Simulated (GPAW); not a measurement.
Some values are withheld and marked by numbers in brackets.

## Screening of a field by a 9-layer slab of Sr(110)

The cell holds 9 atoms: 9 Sr. Cell: a = 6.080 Å, b = 4.299 Å, c = 31.197 Å, α = 90.0°, β = 90.0°, γ = 90.0°. Vacuum lies along c.

```
method                                         : GPAW, PAW setups; slab in vacuum (and 2 further levels or steps)
program                                        : GPAW 26.7.0
settings of one run                            : mode pw, cutoff 400 eV, PBE, k mesh (5, 7), fermi-dirac smearing, smearing width 0.1 eV, nbands 160, dipole on, probe 4.8 Å
cost                                           : 10 runs, 63 min in all on 1 thread of Intel Xeon 6975P-C (Granite Rapids), shared host (the runs of this entry)
notes                                          : The in-plane lattice was kept as typed, which isn’t the functional’s own and leaves some strain; spin-orbit coupling and temperature are left out.
work function, both faces                      : 2.60 eV
dipole along the normal                        : -2.9e-4 e Å
induced dipole per field                       : [1]
out-of-plane polarisability per area, α/(ε0 A) : 22.2 Å
```

**Question.** What are the withheld values?

[1] induced dipole per field (Sr(110)): 3.21 e Å per V/Å. The field induces 3.21 e Å per V/Å, a polarisable thickness α/(ε0 A) of 22.2 Å beside 17.2 Å between the outermost nuclei. A perfect conductor would give the distance between its two image planes; a dielectric of thickness t gives t(1 - 1/ε).

[Logs are printed without paths, hosts, clocks, repeated set-up lines and the standing remarks that a program may print on its own settings, such as how far it seeks lower states.]

[Hosts, paths, dates, database ids (printed as entryN), source tags and the programs' standing remarks are cut or masked in the printed files.]
